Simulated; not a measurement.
# CdTe, zinc blende: band edges under a change of volume

How fast do the gaps move when the cell is scaled evenly?

Calculated with an electronic-structure code, PBEsol, PAW files of the set soft_1, cutoff 600 eV, Fermi–Dirac smearing 0.02 eV, k-mesh 7×7×7, no spin polarisation, no spin-orbit coupling.

Reference cell, relaxed at zero pressure with PBEsol (F-43m): a = 4.5889 Å, b = 4.5889 Å, c = 4.5889 Å, α = 60.00°, β = 60.00°, γ = 60.00°.

```
atom       x       y       z
  Te  0.7500  0.7500  0.7500
  Cd  0.0000  0.0000  0.0000
```

Levels are read on the k-mesh and along lines from Γ to X = (0.5, 0, 0.5), L = (0.5, 0.5, 0.5), K = (0.375, 0.375, 0.75) and W = (0.5, 0.25, 0.75) in the reciprocal basis of this cell (the letters only name these points), and count from the highest filled level.

| ln(V/V0) | gap (eV) | direct gap at Γ (eV) |
| --- | --- | --- |
| −0.0619 | 0.829 | 0.829 |
| −0.0408 | 0.766 | 0.766 |
| −0.0202 | 0.705 | 0.705 |
| 0.0000 | 0.646 | 0.646 |
| 0.0392 | 0.533 | 0.533 |
| 0.0583 | 0.478 | 0.478 |

**Question.** Fit the direct gap at Γ and give it at ln(V/V0) = 0.0198, a row left out above.

A straight line through the 6 rows: the means are −0.004233 for ln(V/V0) and 0.6595 for the level, Σ(Δx)² = 0.01073 and ΣΔxΔy = −0.0313, so the slope is −0.0313/0.01073 = −2.9161 and the intercept 0.6595 − (−2.9161)(−0.004233) = 0.6472.

The slope is the volume deformation potential of this gap, −2.92 eV, as a mean over the range. The line gives 0.589 eV. The run itself gives 0.588 eV, so the estimate misses by 0.001 eV, a rounding's worth.

The gap is direct at Γ in every row. Semilocal functionals give gaps that are too small, and the error differs from valley to valley, so the order of close valleys can be wrong too. Spin-orbit coupling, left out here, splits the valence top by 0.1 eV or more with such elements and lowers the gap.

Wall times in the study that this comes from, which may hold more runs than are used here (PBEsol, CdTe, 2 atoms, k-mesh 7×7×7, cutoff 600 eV), all on 8 threads of Arm Neoverse V1, shared host:

| run | runs | wall time |
| --- | --- | --- |
| cell relaxation | 1 | 6.2 s |
| relaxation of atoms and bands | 7 | 3.4 to 4.8 s each |

[Logs are printed without paths, hosts, clocks, repeated set-up lines and the standing remarks that a program may print on its own settings, such as how far it seeks lower states.]
